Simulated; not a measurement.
# RbH (model cell, started as layered BN type): relaxing the cell for a phonon run

Task: relax RbH (model cell, started as layered BN type) tightly.

Calculated with an electronic-structure code; DFT PBEsol, scalar-relativistic, plane waves, PAW; PAW set soft_1.

Most raw output is cut from this account.

The structure was built from a prototype and need not be the compound's stable phase.

## 1. Set-up

The structure is hexagonal, space group P6_3/mmc (No. 194). Conventional cell: a = 4.653 Å, b = 4.653 Å, c = 6.716 Å, α = 90.00°, β = 90.00°, γ = 120.00°. Nearest to Rb lie 3 H at 2.69 Å. Nearest to H lie 3 Rb at 2.69 Å. Farther neighbours are not listed.

Structure file:

```cif
data_structure
_symmetry_space_group_name_H-M 'P 1'
_symmetry_Int_Tables_number 1
_cell_length_a 4.6530
_cell_length_b 4.6530
_cell_length_c 6.7160
_cell_angle_alpha 90.000
_cell_angle_beta 90.000
_cell_angle_gamma 120.000
_cell_volume 125.92
loop_
_atom_site_label
_atom_site_type_symbol
_atom_site_fract_x
_atom_site_fract_y
_atom_site_fract_z
_atom_site_occupancy
Rb1 Rb 0.33333 0.66667 0.25000 1
Rb2 Rb 0.66667 0.33333 0.75000 1
H3 H 0.66667 0.33333 0.25000 1
H4 H 0.33333 0.66667 0.75000 1
```

## 2. Probe on a coarse mesh

A quick single point on a coarse mesh tells whether the cell has a gap and how far it is from rest, which sets the k mesh and smearing that follow.

The input, input.yaml:

```yaml
crystal:
  lattice:
    - [4.65298, 0.0, 0.0]
    - [-2.32649, 4.0296, 0.0]
    - [0.0, 0.0, 6.716]
  atoms:
    - { symbol: Rb, position: [0.333333, 0.666667, 0.25] }
    - { symbol: Rb, position: [0.666667, 0.333333, 0.75] }
    - { symbol: H, position: [0.666667, 0.333333, 0.25] }
    - { symbol: H, position: [0.333333, 0.666667, 0.75] }
kpoints:
  mp_grid: { grid: [6, 6, 4] }
hamiltonian:
  xc: pbesol
  pseudopotentials: { kind: paw, paw: { folder: soft_1 }, xc_functional: pbe }
scf:
  occupations: { method: gaussian, width: 0.1 }
output:
  forces: true
  stress: true
  eigenvalues: true
```

Launch:

```console
$ dft run input.yaml --threads 4 --pin off --max-ram 10240MiB --backend cpu --events-out ev --progress --plain --runs-dir out
```

It took 7.3 s on 4 threads of Intel Xeon Platinum 8488C (Sapphire Rapids), shared host; peak memory 0.43 GiB; 3.3 s of CPU time.

This step gave:

```
pressure           : 0.5034 GPa
gap on the k-mesh  : 3.273 eV
volume per atom    : 31.48 Å³
direct gap on mesh : 3.357 eV
```

The coarse mesh shows a gap of 3.27 eV and a pressure of 0.5 GPa.

## 3. Bringing the structure to rest

Harmonic phonons are second derivatives at a point where the forces vanish, and they are wanted at zero stress, so atoms and cell are relaxed first.

input.yaml, as its differences from that of step 2:

```diff
@@ -16,3 +16,3 @@
 scf:
-  occupations: { method: gaussian, width: 0.1 }
+  occupations: { method: gaussian, width: 0.02 }
 output:
@@ -21 +21,6 @@
   eigenvalues: true
+relax:
+  adjacent_minimum: "off"
+  f_tol: 0.005
+  max_steps: 80
+  cell: { stress_tol: 0.05 }
```

Elapsed: 3.1 s, on 4 threads; peak memory 0.47 GiB; 10 s of CPU time.

The steps of the relaxation:

| step | energy less that of the first step (eV) | largest force component (eV/Å) | pressure (GPa) | volume (Å³) |
| --- | --- | --- | --- | --- |
| 1 | 0.0000 | 0.0000 | 0.50 | 125.92 |
| 2 | -0.0765 | 0.0000 | 0.00 | 128.30 |
| 3 | -0.1311 | 0.0000 | -0.04 | 126.04 |
| 4 | -0.1484 | 0.0000 | 0.19 | 122.90 |
| 5 | -0.1496 | 0.0000 | -0.04 | 125.56 |
| 6* | -0.1508 | 0.0000 | -0.03 | 125.56 |

Relaxation steps marked * repeat the geometry before them on a plane-wave basis chosen anew for their cell, so energy and pressure can jump there.

Forces are held to the 24 operations that the run works with; a distortion that breaks them can't arise in this run.

| cell as run | before | after | change |
| --- | --- | --- | --- |
| a (Å) | 4.653 | 4.960 | +6.6 % |
| b (Å) | 4.653 | 4.960 | +6.6 % |
| c (Å) | 6.716 | 5.894 | -12.2 % |
| volume (Å³/atom) | 31.48 | 31.39 | -0.3 % |

Final coordinates:

```xyz
4
Lattice="4.9599 0.0000 0.0000 -2.4800 4.2954 0.0000 0.0000 0.0000 5.8937" Properties=species:S:1:pos:R:3 pbc="T T T"
Rb    0.0000    2.8636    1.4734
Rb    2.4800    1.4318    4.4203
H     2.4800    1.4318    1.4734
H     0.0000    2.8636    4.4203
```

Numbers from this step:

- pressure: -0.02706 GPa
- gap on the k-mesh: 3.152 eV
- volume per atom: 31.39 Å³
- direct gap on mesh: 3.328 eV

In this step the volume went from 31.48 to 31.39 Å³/atom.

## 4. Tight relaxation

Phonons need a cell at rest on their own settings, so the relaxation is repeated with tight tolerances on forces and stress, using the mesh and the filling of the phonon run that follows.

input.yaml, the sections that differ from step 3:

```yaml
crystal:
  lattice:
    - [4.9599076689, 0.0, 0.0]
    - [-2.4799538345, 4.2954060417, 0.0]
    - [0.0, 0.0, 5.8936875249]
  atoms:
    - { symbol: Rb, position: [0.3333333333, 0.6666666667, 0.25] }
    - { symbol: Rb, position: [0.6666666667, 0.3333333333, 0.75] }
    - { symbol: H, position: [0.6666666667, 0.3333333333, 0.25] }
    - { symbol: H, position: [0.3333333333, 0.6666666667, 0.75] }
scf:
  occupations: { method: fixed }
relax:
  adjacent_minimum: "off"
  f_tol: 0.001
  max_steps: 60
  cell: { stress_tol: 0.01 }
# kpoints, hamiltonian, output: as in step 3
```

It took 1.8 s on 4 threads; peak memory 0.45 GiB; 6 s of CPU time.

Little changed from the start: no atom moved by 0.005 Å and no cell edge by 0.1 %.

Numbers from this step:

```yaml
pressure: -1.92e-4 GPa
volume_per_atom: 31.30 Å³
direct_gap_on_mesh: 3.329 eV
```

The forces vanish by symmetry and the pressure is 0.000 GPa, within the tolerances set. The cell now holds 31.30 Å³/atom.

## 5. Outcome

```json
{
 "space group after relaxation (within 0.01 Å)": "P6_3/mmc",
 "lattice constant a": "4.955 Å",
 "lattice constant b": "4.955 Å",
 "lattice constant c": "5.889 Å",
 "volume per atom": "31.3 Å³",
 "gap on the k-mesh": "3.15 eV"
}
```

**Reading.** The forces vanish by symmetry and the pressure is 0.000 GPa, within the tolerances set. The cell now holds 31.30 Å³/atom. The relaxation keeps the symmetry of its start, so it says nothing on stability against lower symmetry. The PAW files were made for PBE and serve the other functionals too. The starting cell was built on a prototype and not taken from a measurement, so the phase need not exist.

[Logs are printed without paths, hosts, clocks, repeated set-up lines and the standing remarks that a program may print on its own settings, such as how far it seeks lower states.]

[Hosts, paths, dates, database ids (printed as entryN), source tags and the programs' standing remarks are cut or masked in the printed files.]
